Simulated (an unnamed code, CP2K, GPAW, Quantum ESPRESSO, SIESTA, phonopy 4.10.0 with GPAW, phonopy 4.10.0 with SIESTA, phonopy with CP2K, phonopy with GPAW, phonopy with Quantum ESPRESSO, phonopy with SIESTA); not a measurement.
# AlBiS3 (Pm-3m): frozen phonons in the unit cell, part 2 of 3

Wanted: relaxed cell and Γ modes of AlBiS3 (Pm-3m), from more than one program.

Quantum ESPRESSO 7.5; DFT LDA, scalar-relativistic, plane waves, JTH PAW pseudopotentials (first level; the others are named where they enter).

So far, highest optical zone-centre mode (no LO-TO term) (cm⁻¹): step 5 (force constants by phonopy, Quantum ESPRESSO LDA (own cell)) 469.

The structure was built from a prototype and need not be the compound's stable phase.

## 7. Forces on displaced atoms, GPAW LDA (own cell)

Level of this step: DFT LDA, scalar-relativistic, plane waves, GPAW PAW setups (GPAW).

forces.py reads:

```python
import os
import numpy as np
from ase.io import read, write
from gpaw import GPAW, PW, FermiDirac
from glob import glob
from ase.parallel import parprint, world

def calculator(label):
    return GPAW(mode=PW(500), xc='LDA', kpts={'size': (8, 8, 8), 'gamma': True}, occupations=FermiDirac(0.1),
                convergence={'forces': 1e-4, 'density': 1e-7}, maxiter=200, txt=label + '.txt')

forces = []
for name in sorted(glob('POSCAR-*')):
    atoms = read(name, format='vasp')
    atoms.calc = calculator(name.replace('POSCAR', 'disp'))
    forces.append(atoms.get_forces())
    parprint(name, 'energy', round(atoms.get_potential_energy(), 6), 'eV  largest force', round(float(abs(forces[-1]).max()), 5), 'eV/A', flush=True)
if world.rank == 0:
    np.save('forces.npy', np.array(forces))
```

POSCAR reads:

```
Bi Al S 
 1.0000000000000000
     4.5730679999999975    0.0000000000000000    0.0000000000000000
     0.0000000000000000    4.5730679999999975    0.0000000000000000
     0.0000000000000000    0.0000000000000000    4.5730679999999975
 Bi  Al  S  
   1   1   3
Direct
  0.0000000000000000  0.0000000000000000  0.0000000000000000
  0.5000000000000000  0.5000000000000000  0.5000000000000000
  0.5000000000000000  0.5000000000000000  0.0000000000000000
  0.5000000000000000  0.0000000000000000  0.5000000000000000
  0.0000000000000000  0.5000000000000000  0.5000000000000000
```

displace.py reads:

```python
import phonopy
from phonopy.interface.calculator import read_crystal_structure, write_supercells_with_displacements

cell, info = read_crystal_structure('POSCAR', interface_mode='vasp')
ph = phonopy.Phonopy(cell, supercell_matrix=[1, 1, 1], primitive_matrix='P')
ph.generate_displacements(distance=0.03)
write_supercells_with_displacements('vasp', ph.supercell, ph.supercells_with_displacements)
ph.save('phonopy_disp.yaml')
print(len(ph.supercells_with_displacements), 'displaced supercells of', len(ph.supercell), 'atoms')
```

The run is started by

```bash
$ python displace.py
$ mpirun -n 4 gpaw python forces.py
```

Log:

```text
POSCAR-001 energy -25.395316 eV  largest force 0.1189 eV/A
POSCAR-002 energy -25.389471 eV  largest force 0.32878 eV/A
POSCAR-003 energy -25.390373 eV  largest force 0.34093 eV/A
```

Numbers from this step:

```yaml
net_force_left_over_by_displaced_cell: 1.00e-5, 0, 1.00e-5 eV/Å
```

The largest force components lie between 0.12 and 0.34 eV/Å.

## 8. Force constants by phonopy, GPAW LDA (own cell)

phonons.py reads:

```python
import numpy as np
import phonopy

ph = phonopy.load('phonopy_disp.yaml', produce_fc=False, is_nac=False)
f = np.load('forces.npy')
ph.forces = f - f.mean(axis=1, keepdims=True)
ph.produce_force_constants()
ph.symmetrize_force_constants()
ph.run_qpoints([[0, 0, 0]])
print('THz', np.round(ph.qpoints.frequencies[0], 3))
ph.set_irreps([0, 0, 0], degeneracy_tolerance=0.05)
ph.show_irreps()
```

The run is started by

```bash
$ python phonons.py
```

Log:

```text
THz [-4.774 -4.774 -4.774 -4.566 -4.566 -4.566 -0.     0.     0.     3.122
  3.122  3.122 14.108 14.108 14.108]

-------------------------------
  Irreducible representations
-------------------------------
q-point: [0. 0. 0.]
Point group: m-3m
Point group at q-point: m-3m

Original rotation matrices:

     1         2         3         4         5         6
 --------  --------  --------  --------  --------  --------
  1  0  0  -1  0  0   0 -1  0   0  1  0  -1  0  0   1  0  0
  0  1  0   0 -1  0   1  0  0  -1  0  0   0 -1  0   0  1  0
  0  0  1   0  0 -1   0  0  1   0  0 -1   0  0  1   0  0 -1

     7         8         9        10        11        12
 --------  --------  --------  --------  --------  --------
  0  1  0   0 -1  0   1  0  0  -1  0  0   0 -1  0   0  1  0
 -1  0  0   1  0  0   0 -1  0   0  1  0  -1  0  0   1  0  0
  0  0  1   0  0 -1   0  0 -1   0  0  1   0  0 -1   0  0  1

    13        14        15        16        17        18
 --------  --------  --------  --------  --------  --------
 -1  0  0   1  0  0   0  1  0   0 -1  0   0  0  1   0  0 -1
  0  1  0   0 -1  0   1  0  0  -1  0  0   1  0  0  -1  0  0
  0  0 -1   0  0  1   0  0 -1   0  0  1   0  1  0   0 -1  0

    19        20        21        22        23        24
 --------  --------  --------  --------  --------  --------
  0  0  1   0  0 -1   0  0  1   0  0 -1   0  0  1   0  0 -1
  0 -1  0   0  1  0  -1  0  0   1  0  0   0  1  0   0 -1  0
  1  0  0  -1  0  0   0 -1  0   0  1  0  -1  0  0   1  0  0

    25        26        27        28        29        30
 --------  --------  --------  --------  --------  --------
  0  0 -1   0  0  1   0  0 -1   0  0  1   0  0 -1   0  0  1
  1  0  0  -1  0  0   0 -1  0   0  1  0  -1  0  0   1  0  0
  0 -1  0   0  1  0  -1  0  0   1  0  0   0  1  0   0 -1  0

    31        32        33        34        35        36
 --------  --------  --------  --------  --------  --------
  0  0 -1   0  0  1   0  1  0   0 -1  0   1  0  0  -1  0  0
[...]
37        38        39        40        41        42
 --------  --------  --------  --------  --------  --------
[...]
43        44        45        46        47        48
 --------  --------  --------  --------  --------  --------
[...]
Transformation matrix:

 1.000  0.000  0.000
 0.000  1.000  0.000
 0.000  0.000  1.000

Rotation matrices after transformation matrix:

     E         i        C4        S4       C4^2       sgh
 --------  --------  --------  --------  --------  --------
[...]
C4        S4       C4^2       sgh       C2        sgd
 --------  --------  --------  --------  --------  --------
[...]
C4^2       sgh       C2        sgd       C3        S6
 --------  --------  --------  --------  --------  --------
[...]
C2        sgd       C3        S6        C4        S4
 --------  --------  --------  --------  --------  --------
[...]
C3        S6        C2        sgd       C3        S6
 --------  --------  --------  --------  --------  --------
[...]
C4        S4        C3        S6        C4        S4
 --------  --------  --------  --------  --------  --------
[...]
0  1  0   0 -1  0   0  0  1   0  0 -1   0  0  1   0  0 -1
  1  0  0  -1  0  0   1  0  0  -1  0  0   0 -1  0   0  1  0

    C3        S6        C2        sgd       C3        S6
 --------  --------  --------  --------  --------  --------
  0 -1  0   0  1  0  -1  0  0   1  0  0   0 -1  0   0  1  0
  0  0  1   0  0 -1   0  0  1   0  0 -1   0  0 -1   0  0  1
 -1  0  0   1  0  0   0  1  0   0 -1  0   1  0  0  -1  0  0

    C2        sgd       C3        S6        C4        S4
 --------  --------  --------  --------  --------  --------
 -1  0  0   1  0  0   0  1  0   0 -1  0   1  0  0  -1  0  0
  0  0 -1   0  0  1   0  0 -1   0  0  1   0  0 -1   0  0  1
  0 -1  0   0  1  0  -1  0  0   1  0  0   0  1  0   0 -1  0

Character table:

  1 (  -4.774): T2u
    ( 3,   0.0) ( 3, 180.0) ( 1, 180.0) ( 1,   0.0) ( 1, 180.0) ( 1,   0.0)
    ( 1, 180.0) ( 1,   0.0) ( 1, 180.0) ( 1,   0.0) ( 1,   0.0) ( 1, 180.0)
    ( 1, 180.0) ( 1,   0.0) ( 1,   0.0) ( 1, 180.0) ( 0,   0.0) ( 0,   0.0)
    ( 1,   0.0) ( 1, 180.0) ( 0,   0.0) ( 0,   0.0) ( 1, 180.0) ( 1,   0.0)
    ( 0,   0.0) ( 0,   0.0) ( 1,   0.0) ( 1, 180.0) ( 0,   0.0) ( 0,   0.0)
    ( 1, 180.0) ( 1,   0.0) ( 0,   0.0) ( 0,   0.0) ( 1, 180.0) ( 1,   0.0)
    ( 0,   0.0) ( 0,   0.0) ( 1,   0.0) ( 1, 180.0) ( 0,   0.0) ( 0,   0.0)
    ( 1,   0.0) ( 1, 180.0) ( 0,   0.0) ( 0,   0.0) ( 1, 180.0) ( 1,   0.0)

  4 (  -4.566): T1u
    ( 3,   0.0) ( 3, 180.0) ( 1,   0.0) ( 1, 180.0) ( 1, 180.0) ( 1,   0.0)
    ( 1,   0.0) ( 1, 180.0) ( 1, 180.0) ( 1,   0.0) ( 1, 180.0) ( 1,   0.0)
    ( 1, 180.0) ( 1,   0.0) ( 1, 180.0) ( 1,   0.0) ( 0,   0.0) ( 0,   0.0)
    ( 1, 180.0) ( 1,   0.0) ( 0,   0.0) ( 0,   0.0) ( 1,   0.0) ( 1, 180.0)
    ( 0,   0.0) ( 0,   0.0) ( 1, 180.0) ( 1,   0.0) ( 0,   0.0) ( 0,   0.0)
    ( 1,   0.0) ( 1, 180.0) ( 0,   0.0) ( 0,   0.0) ( 1,   0.0) ( 1, 180.0)
    ( 0,   0.0) ( 0,   0.0) ( 1, 180.0) ( 1,   0.0) ( 0,   0.0) ( 0,   0.0)
    ( 1, 180.0) ( 1,   0.0) ( 0,   0.0) ( 0,   0.0) ( 1,   0.0) ( 1, 180.0)

  7 (  -0.000): T1u
[...]
10 (   3.122): T1u
[...]
13 (  14.108): T1u
    ( 3,   0.0) ( 3, 180.0) ( 1,   0.0) ( 1, 180.0) ( 1, 180.0) ( 1,   0.0)
    ( 1,   0.0) ( 1, 180.0) ( 1, 180.0) ( 1,   0.0) ( 1, 180.0) ( 1,   0.0)
    ( 1, 180.0) ( 1,   0.0) ( 1, 180.0) ( 1,   0.0) ( 0,   0.0) ( 0,   0.0)
    ( 1, 180.0) ( 1,   0.0) ( 0,   0.0) ( 0,   0.0) ( 1,   0.0) ( 1, 180.0)
    ( 0,   0.0) ( 0,   0.0) ( 1, 180.0) ( 1,   0.0) ( 0,   0.0) ( 0,   0.0)
    ( 1,   0.0) ( 1, 180.0) ( 0,   0.0) ( 0,   0.0) ( 1,   0.0) ( 1, 180.0)
    ( 0,   0.0) ( 0,   0.0) ( 1, 180.0) ( 1,   0.0) ( 0,   0.0) ( 0,   0.0)
    ( 1, 180.0) ( 1,   0.0) ( 0,   0.0) ( 0,   0.0) ( 1,   0.0) ( 1, 180.0)
```

Worked out from the results:

```
highest optical zone-centre mode (no LO-TO term) : 470.6 cm⁻¹
lowest optical zone-centre mode                  : -159.2 cm⁻¹
```

No LO-TO term; unit eigenvectors of the mass-weighted matrix. The modes at Γ (shares of kinetic energy by element, %) (negative means imaginary):

| mode | frequency (cm⁻¹) | symmetry | Bi % | Al % | S % |
| --- | --- | --- | --- | --- | --- |
| 1 | -159.2 | T2u | 0 | 0 | 100 |
| 2 | -159.2 | T2u | 0 | 0 | 100 |
| 3 | -159.2 | T2u | 0 | 0 | 100 |
| 4 | -152.3 | T1u | 27 | 0 | 73 |
| 5 | -152.3 | T1u | 27 | 0 | 73 |
| 6 | -152.3 | T1u | 27 | 0 | 73 |
| 7 | 0.0 | T1u | 63 | 8 | 29 |
| 8 | 0.0 | T1u | 63 | 8 | 29 |
| 9 | 0.0 | T1u | 63 | 8 | 29 |
| 10 | 104.1 | T1u | 10 | 54 | 36 |
| 11 | 104.1 | T1u | 10 | 54 | 36 |
| 12 | 104.1 | T1u | 10 | 54 | 36 |
| 13 | 470.6 | T1u | 0 | 38 | 62 |
| 14 | 470.6 | T1u | 0 | 38 | 62 |
| 15 | 470.6 | T1u | 0 | 38 | 62 |

The highest optical mode goes from 469.2 cm⁻¹ in the first level to 470.6 cm⁻¹, in a cell 0.4 % larger.

## 9. Side by side: Quantum ESPRESSO LDA JTH PAW 40 (own cell) and GPAW LDA 500 (own cell)

Modes are matched by rank at each shared wavevector, so modes of unlike symmetry can be paired where their order differs.

Numbers from this step:

* root-mean-square difference: 1.03 cm⁻¹
* largest difference: 1.45 cm⁻¹

Mode numbers are those of the first run; the acoustic modes at Γ are left out. Frequencies side by side, by row:

| q (reciprocal lattice) | mode | Quantum ESPRESSO LDA JTH PAW 40 (own cell) (cm⁻¹) | GPAW LDA 500 (own cell) (cm⁻¹) |
| --- | --- | --- | --- |
| 0 0 0 | 1 | -159.4 | -159.2 |
| 0 0 0 | 2 | -159.4 | -159.2 |
| 0 0 0 | 3 | -159.4 | -159.2 |
| 0 0 0 | 4 | -150.8 | -152.3 |
| 0 0 0 | 5 | -150.8 | -152.3 |
| 0 0 0 | 6 | -150.8 | -152.3 |
| 0 0 0 | 10 | 104.5 | 104.1 |
| 0 0 0 | 11 | 104.5 | 104.1 |
| 0 0 0 | 12 | 104.5 | 104.1 |
| 0 0 0 | 13 | 469.2 | 470.6 |
| 0 0 0 | 14 | 469.2 | 470.6 |
| 0 0 0 | 15 | 469.2 | 470.6 |

The largest difference on the solved modes is 1.45 cm⁻¹, 0.31 % of the first level's highest frequency.

## 10. Forces on displaced atoms, SIESTA LDA TZP

Strictly confined atomic orbitals (TZP) keep the basis small; forces then carry an error of the basis and a ripple from the real-space grid.

This step: DFT LDA, numerical atomic orbitals (TZP), PseudoDojo norm-conserving pseudopotentials converted to PSML (SIESTA 5.4.2).

forces.py reads:

```python
import os
import numpy as np
from ase.io import read, write
from ase.units import Rydberg
from ase.calculators.siesta import Siesta
from ase.calculators.siesta.parameters import Species
from glob import glob

def calculator(label):
    return Siesta(label='siesta', directory=label, command='mpirun -n 4 siesta < PREFIX.fdf > PREFIX.out', xc='PW92', basis_set='TZP',
                  energy_shift=0.01 * Rydberg, mesh_cutoff=800 * Rydberg, spin='non-polarized', pseudo_path=os.path.abspath('pseudo'), symlink_pseudos=True,
                  species=[Species(symbol=e, basis_set='TZP', pseudopotential=e + '.psml') for e in ['Bi', 'Al', 'S']],
                  fdf_arguments={'kgrid.MonkhorstPack': ['8 0 0 0.0', '0 8 0 0.0', '0 0 8 0.0'], 'SCF.DM.Tolerance': 1e-6, 'MaxSCFIterations': 200, 'SCF.MustConverge': True,
                                 'ElectronicTemperature': '0.1 eV', 'SCF.Mixer.Weight': 0.2, 'SCF.Mixer.History': 8, 'Diag.ParallelOverK': True,
                                 'Grid.CellSampling': ['0.5 0.5 0.0', '0.5 0.0 0.5', '0.0 0.5 0.5']})

forces = []
for name in sorted(glob('POSCAR-*')):
    atoms = read(name, format='vasp')
    atoms.calc = calculator(name.replace('POSCAR', 'disp'))
    forces.append(atoms.get_forces())
    print(name, 'energy', round(atoms.get_potential_energy(), 6), 'eV  largest force', round(float(abs(forces[-1]).max()), 5), 'eV/A', flush=True)
np.save('forces.npy', np.array(forces))
```

POSCAR reads:

```
Bi Al S 
 1.0000000000000000
     4.5669796000000007    0.0000000000000000    0.0000000000000000
     0.0000000000000000    4.5669796000000007    0.0000000000000000
     0.0000000000000000    0.0000000000000000    4.5669796000000007
 Bi  Al  S  
   1   1   3
Direct
  0.0000000000000000  0.0000000000000000  0.0000000000000000
  0.5000000000000000  0.5000000000000000  0.5000000000000000
  0.5000000000000000  0.5000000000000000  0.0000000000000000
  0.5000000000000000  0.0000000000000000  0.5000000000000000
  0.0000000000000000  0.5000000000000000  0.5000000000000000
```

displace.py is that of step 7.

The run is started by

```bash
$ python displace.py
$ python forces.py
```

Log:

```text
POSCAR-001 energy -3196.576552 eV  largest force 0.09458 eV/A
POSCAR-002 energy -3196.570543 eV  largest force 0.36291 eV/A
POSCAR-003 energy -3196.571638 eV  largest force 0.36716 eV/A
```

Worked out from the results:

```yaml
net_force_left_over_by_displaced_cell: 3.20e-4, 5.00e-5, 7.00e-5 eV/Å
```

The largest force components lie between 0.095 and 0.37 eV/Å.

## 11. Force constants by phonopy, SIESTA LDA TZP

phonons.py is that of step 8.

The run is started by

```bash
$ python phonons.py
```

Log:

```text
THz [-4.702 -4.702 -4.702 -4.198 -4.198 -4.198 -0.     0.     0.     3.094
  3.094  3.094 14.745 14.745 14.745]

-------------------------------
  Irreducible representations
-------------------------------
q-point: [0. 0. 0.]
Point group: m-3m
Point group at q-point: m-3m

Original rotation matrices:

     1         2         3         4         5         6
 --------  --------  --------  --------  --------  --------
  1  0  0  -1  0  0   0 -1  0   0  1  0  -1  0  0   1  0  0
  0  1  0   0 -1  0   1  0  0  -1  0  0   0 -1  0   0  1  0
  0  0  1   0  0 -1   0  0  1   0  0 -1   0  0  1   0  0 -1

     7         8         9        10        11        12
 --------  --------  --------  --------  --------  --------
[...]
13        14        15        16        17        18
 --------  --------  --------  --------  --------  --------
[...]
37        38        39        40        41        42
[...]
43        44        45        46        47        48
[...]
Transformation matrix:

 1.000  0.000  0.000
 0.000  1.000  0.000
[...]
C2        sgd       C3        S6        C4        S4
[...]
C3        S6        C2        sgd       C3        S6
[...]
C4        S4        C3        S6        C4        S4
[...]
C3        S6        C2        sgd       C3        S6
 --------  --------  --------  --------  --------  --------
[...]
C2        sgd       C3        S6        C4        S4
 --------  --------  --------  --------  --------  --------
[...]
0  0 -1   0  0  1   0  0 -1   0  0  1   0  0 -1   0  0  1
  0 -1  0   0  1  0  -1  0  0   1  0  0   0  1  0   0 -1  0

Character table:

  1 (  -4.702): T2u
    ( 3,   0.0) ( 3, 180.0) ( 1, 180.0) ( 1,   0.0) ( 1, 180.0) ( 1,   0.0)
    ( 1, 180.0) ( 1,   0.0) ( 1, 180.0) ( 1,   0.0) ( 1,   0.0) ( 1, 180.0)
    ( 1, 180.0) ( 1,   0.0) ( 1,   0.0) ( 1, 180.0) ( 0,   0.0) ( 0,   0.0)
[...]
4 (  -4.198): T1u
[...]
7 (  -0.000): T1u
[...]
10 (   3.094): T1u
[...]
13 (  14.745): T1u
[...]
( 0,   0.0) ( 0,   0.0) ( 1, 180.0) ( 1,   0.0) ( 0,   0.0) ( 0,   0.0)
    ( 1, 180.0) ( 1,   0.0) ( 0,   0.0) ( 0,   0.0) ( 1,   0.0) ( 1, 180.0)
```

Numbers from this step:

```
highest optical zone-centre mode (no LO-TO term) : 491.8 cm⁻¹
lowest optical zone-centre mode                  : -156.8 cm⁻¹
```

No LO-TO term; unit eigenvectors of the mass-weighted matrix. The modes at Γ (shares of kinetic energy by element, %) (negative means imaginary):

| mode | frequency (cm⁻¹) | symmetry | Bi % | Al % | S % |
| --- | --- | --- | --- | --- | --- |
| 1 | -156.8 | T2u | 0 | 0 | 100 |
| 2 | -156.8 | T2u | 0 | 0 | 100 |
| 3 | -156.8 | T2u | 0 | 0 | 100 |
| 4 | -140.0 | T1u | 27 | 0 | 73 |
| 5 | -140.0 | T1u | 27 | 0 | 73 |
| 6 | -140.0 | T1u | 27 | 0 | 73 |
| 7 | 0.0 | T1u | 63 | 8 | 29 |
| 8 | 0.0 | T1u | 63 | 8 | 29 |
| 9 | 0.0 | T1u | 63 | 8 | 29 |
| 10 | 103.2 | T1u | 10 | 53 | 36 |
| 11 | 103.2 | T1u | 10 | 53 | 36 |
| 12 | 103.2 | T1u | 10 | 53 | 36 |
| 13 | 491.8 | T1u | 0 | 39 | 61 |
| 14 | 491.8 | T1u | 0 | 39 | 61 |
| 15 | 491.8 | T1u | 0 | 39 | 61 |

The highest optical mode goes from 469 cm⁻¹ in the first level to 492 cm⁻¹ in the same cell.

## 12. The two compared: Quantum ESPRESSO LDA JTH PAW 40 (own cell) and SIESTA LDA TZP

Worked out from the results:

* root-mean-square difference: 12.62 cm⁻¹
* largest difference: 22.63 cm⁻¹

Optical modes, paired by symmetry label. Frequencies side by side, by row:

| q (reciprocal lattice) | mode | Quantum ESPRESSO LDA JTH PAW 40 (own cell) (cm⁻¹) | SIESTA LDA TZP (cm⁻¹) |
| --- | --- | --- | --- |
| 0 0 0 | 1 | -159.4 | -156.8 |
| 0 0 0 | 2 | -159.4 | -156.8 |
| 0 0 0 | 3 | -159.4 | -156.8 |
| 0 0 0 | 4 | -150.8 | -140 |
| 0 0 0 | 5 | -150.8 | -140 |
| 0 0 0 | 6 | -150.8 | -140 |
| 0 0 0 | 10 | 104.5 | 103.2 |
| 0 0 0 | 11 | 104.5 | 103.2 |
| 0 0 0 | 12 | 104.5 | 103.2 |
| 0 0 0 | 13 | 469.2 | 491.8 |
| 0 0 0 | 14 | 469.2 | 491.8 |
| 0 0 0 | 15 | 469.2 | 491.8 |

The largest difference on the solved modes is 22.6 cm⁻¹, 4.8 % of the first level's highest frequency, on a mode that goes from 469 to 492 cm⁻¹.

## 13. Forces on displaced atoms, CP2K LDA DZVP-MOLOPT-SR-GTH

Gaussian orbitals (DZVP-MOLOPT-SR-GTH) carry the states and a plane-wave grid the density; both limit the forces.

This step: DFT LDA, Gaussian and plane waves, DZVP-MOLOPT-SR-GTH basis, GTH pseudopotentials (CP2K 2026.2).

forces.py reads:

```python
import os
import numpy as np
from ase.io import read, write
from ase.units import Rydberg
from ase.calculators.cp2k import CP2K
from glob import glob

INP = '''&FORCE_EVAL
 &DFT
  &XC
   &XC_FUNCTIONAL PADE
   &END
  &END
  &MGRID
   REL_CUTOFF 60
  &END
  &QS
   EPS_DEFAULT 1E-12
  &END
  &KPOINTS
   SCHEME MONKHORST-PACK 8 8 8
   GAMMA_CENTERED T
  &END
  &SCF
   EPS_SCF 2E-8
   SCF_GUESS ATOMIC
   ADDED_MOS 10
   &DIAGONALIZATION
   &END
   &MIXING
    METHOD BROYDEN_MIXING
    ALPHA 0.2
    NBUFFER 10
   &END
   &SMEAR
    METHOD FERMI_DIRAC
    ELECTRONIC_TEMPERATURE 1160
   &END
  &END
 &END
&END'''

def calculator(label):
    return CP2K(command='mpirun -n 4 cp2k.psmp -s', label=label, xc=None, basis_set='DZVP-MOLOPT-SR-GTH', basis_set_file='BASIS_MOLOPT',
                potential_file='GTH_POTENTIALS', pseudo_potential='GTH-PADE', cutoff=800 * Rydberg, max_scf=200,
                stress_tensor=False, print_level='MEDIUM', inp=INP)

forces = []
for name in sorted(glob('POSCAR-*')):
    atoms = read(name, format='vasp')
    atoms.calc = calculator(name.replace('POSCAR', 'disp'))
    forces.append(atoms.get_forces())
    print(name, 'energy', round(atoms.get_potential_energy(), 6), 'eV  largest force', round(float(abs(forces[-1]).max()), 5), 'eV/A', flush=True)
    atoms.calc.close()
np.save('forces.npy', np.array(forces))
```

POSCAR is that of step 10.

displace.py is that of step 10.

The run is started by

```bash
$ python displace.py
$ python forces.py
```

Log:

```text
POSCAR-001 energy -1046.590792 eV  largest force 0.1019 eV/A
POSCAR-002 energy -1046.585459 eV  largest force 0.31811 eV/A
POSCAR-003 energy -1046.586101 eV  largest force 0.33773 eV/A
```

Numbers from this step:

| Quantity | Value |
| --- | --- |
| net force left over, by displaced cell | 0, 0, 0 eV/Å |

The largest force components lie between 0.10 and 0.34 eV/Å.

(Continued in part 3 of 3.)

[Host names and launcher messages were left out of these logs when they were recorded.]

[Logs are printed without paths, hosts, clocks, repeated set-up lines and the standing remarks that a program may print on its own settings, such as how far it seeks lower states.]

[Hosts, paths, dates, database ids (printed as entryN), source tags and the programs' standing remarks are cut or masked in the printed files.]
